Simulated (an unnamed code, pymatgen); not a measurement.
**What cell gives these lines?**

The list is the powder pattern of one crystalline phase, taken with Cu Kα1 X-rays, λ = 1.54056 Å. Its formula is AlCl2F. Its calculated density is 2.31 g/cm³.

The pattern is calculated, not measured: kinematic powder X-ray diffraction, neutral independent atoms without anomalous dispersion, Lorentz-polarisation factor of an unpolarised beam without monochromator (pymatgen; isotropic B of 0.96 Å² (Cl), 0.84 Å² (Al) and 1.05 Å² (F)). Listed are lines of intensity 1 or more between 10° and 50°.

| 2θ (°) | I |
| --- | --- |
| 14.402 | 100.0 |
| 18.349 | 30.2 |
| 19.181 | 24.9 |
| 24.069 | 1.1 |
| 26.131 | 23.9 |
| 29.039 | 13.6 |
| 30.307 | 2.3 |
| 30.616 | 2.2 |
| 31.555 | 12.8 |
| 33.058 | 2.5 |
| 34.245 | 27.2 |
| 35.038 | 4.1 |
| 36.273 | 38.3 |
| 37.191 | 4.0 |
| 38.117 | 54.5 |
| 41.350 | 4.0 |
| 43.436 | 3.9 |
| 43.505 | 1.9 |
| 44.180 | 1.2 |
| 46.452 | 8.4 |
| 47.012 | 3.5 |
| 47.738 | 11.5 |
| 49.655 | 3.2 |
| 49.710 | 7.0 |

**Task.** Index the lines, give the cell and say what the absences tell of the space group.

A cell with monoclinic axes accounts for every line: 1/d² = h²a*² + k²b*² + l²c*² + 2hl a*c* cos β*. Least squares over the listed lines gives a*² = 0.031150, b*² = 0.011696, c*² = 0.026484 and 2a*c* cos β* = 0.016806 Å⁻².

```
2θ (°)  1/d² obs     hkl  1/d² calc
14.402   0.02648     001    0.02648
18.349   0.04285     110    0.04285
19.181   0.04678     020    0.04678
24.069   0.07327     021    0.07327
26.131   0.08613     111    0.08614
29.039   0.10594     002    0.10593
30.307   0.11517  1 1 -2    0.11517
30.616   0.11747  2 0 -1    0.11747
31.555   0.12460     200    0.12460
33.058   0.13642     130    0.13641
34.245   0.14609  1 3 -1    0.14609
35.038   0.15272     022    0.15272
36.273   0.16331  2 0 -2    0.16331
37.191   0.17138     220    0.17138
38.117   0.17970     131    0.17970
41.350   0.21010  2 2 -2    0.21009
43.436   0.23078  1 1 -3    0.23078
43.505   0.23148     221    0.23148
```

(The table shows the first 18 lines; the rest index alike.) Cell: a = 5.9252 Å, b = 9.2466 Å, c = 6.4260 Å, β = 107.01°; volume 336.7 Å³. Other choices of a and c in the same plane describe the same lattice.

All indices obey h+k=2n, so the lattice is C-centred (C). The space group sets no further condition on zones or rows. Absences alone leave C2, Cm and C2/m; intensities must choose among them.

Z = ρV/(1.6605 M) = 2.31 × 336.7/(1.6605 × 116.89) = 4.01, so Z = 4.

The pattern was computed from this structure, AlCl2F, C2/m (no. 12):

```
site  atom       x       y       z
  8j    Cl  0.2455  0.8207  0.7792
  4g    Al     1/2  0.3435       0
  4i     F  0.8441       0  0.8459
```

The structure is made up (other elements in a known structure type) and was relaxed with DFT (r2SCAN) in that symmetry; it need not be stable.

What the underlying runs cost (AlCl2F), all on 4 threads of AMD EPYC 9B45 (Zen 5), shared host:

| program | run | level | atoms | k-mesh | cutoff | wall time |
| --- | --- | --- | --- | --- | --- | --- |
| pymatgen | X-ray powder pattern | – | – | – | – | 0.87 s |
| unnamed code | cell relaxation | r2SCAN | 8 | 6×6×5 | 500 eV | 29 s |

[Logs are printed without paths, hosts, clocks, repeated set-up lines and the standing remarks that a program may print on its own settings, such as how far it seeks lower states.]

[A formula made up here can match a known compound.]
